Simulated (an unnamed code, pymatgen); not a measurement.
**Indexing a powder pattern**

The list is the powder pattern of one crystalline phase, taken with neutrons of λ = 1.909 Å. It contains W, Br and F.

Calculated pattern (pymatgen): kinematic powder neutron diffraction, constant wavelength, bound coherent scattering lengths of natural elements, Lorentz factor 1/(sin² θ cos θ), nuclear scattering alone, no thermal factor. Listed are lines of intensity 1 or more between 5° and 90°, the first 20.

2θ in degrees (relative intensity): 10.911 (90), 21.922 (2.6), 33.142 (17), 36.277 (4.9), 41.242 (73), 44.701 (2.9), 48.581 (4.2), 49.573 (12), 50.920 (23), 54.818 (100), 57.655 (67), 60.936 (9.0), 68.140 (1.0), 68.945 (23), 69.558 (23), 72.725 (58), 73.807 (11), 77.018 (1.2), 78.663 (29), 80.009 (11)

**Task.** Index the lines, give the cell and say what the absences tell of the space group.

A cell with tetragonal axes accounts for every line: 1/d² = (h² + k²)/a² + l²/c². Least squares over the listed lines gives 1/a² = 0.096459 and 1/c² = 0.009920 Å⁻².

| 2θ (°) | 1/d² obs | hkl | 1/d² calc |
| --- | --- | --- | --- |
| 10.911 | 0.00992 | 001 | 0.00992 |
| 21.922 | 0.03968 | 002 | 0.03968 |
| 33.142 | 0.08928 | 003 | 0.08928 |
| 36.277 | 0.10638 | 101 | 0.10638 |
| 41.242 | 0.13614 | 102 | 0.13614 |
| 44.701 | 0.15872 | 004 | 0.15872 |
| 48.581 | 0.18574 | 103 | 0.18574 |
| 49.573 | 0.19292 | 110 | 0.19292 |
| 50.920 | 0.20284 | 111 | 0.20284 |
| 54.818 | 0.23260 | 112 | 0.23260 |
| 57.655 | 0.25519 | 104 | 0.25518 |
| 60.936 | 0.28220 | 113 | 0.28220 |
| 68.140 | 0.34446 | 105 | 0.34446 |
| 68.945 | 0.35164 | 114 | 0.35164 |
| 69.558 | 0.35713 | 006 | 0.35713 |
| 72.725 | 0.38583 | 200 | 0.38583 |
| 73.807 | 0.39576 | 201 | 0.39575 |
| 77.018 | 0.42552 | 202 | 0.42552 |
| 78.663 | 0.44092 | 115 | 0.44092 |
| 80.009 | 0.45359 | 106 | 0.45359 |

Cell: a = 3.2198 Å, c = 10.0401 Å; volume 104.1 Å³.

In the true structure no condition holds for general hkl: the lattice is primitive. Further conditions: hk0: h+k=2n (conditions on zones mark glide planes, those on rows screw axes). Absences alone leave P4/n and P4/nmm; intensities must choose among them.

The lines alone don't give the cell's content. In the model, 2 formula units of WBrF fill the cell, 17.3 Å³ a site, density 9.02 g/cm³.

Structure used (WBrF, P4/nmm (no. 129, origin choice 1)):

| site | atom | x | y | z |
| --- | --- | --- | --- | --- |
| 2c | W | 1/2 | 0 | 0.8300 |
| 2c | Br | 1/2 | 0 | 0.3114 |
| 2a | F | 0 | 0 | 0 |

A made-up structure: cell and coordinates come from a PBE relaxation of a made-up starting structure.

Run times and hardware (WBrF), all on 4 threads of Intel Xeon Platinum 8375C at 2.90GHz (Ice Lake), shared host:

| program | run | level | atoms | k-mesh | cutoff | wall time |
| --- | --- | --- | --- | --- | --- | --- |
| pymatgen | neutron powder pattern | – | – | – | – | 1.2 s |
| unnamed code | cell relaxation | PBE | 6 | 7×7×4 | 420 eV | 39 s |

[A formula made up here can match a known compound.]
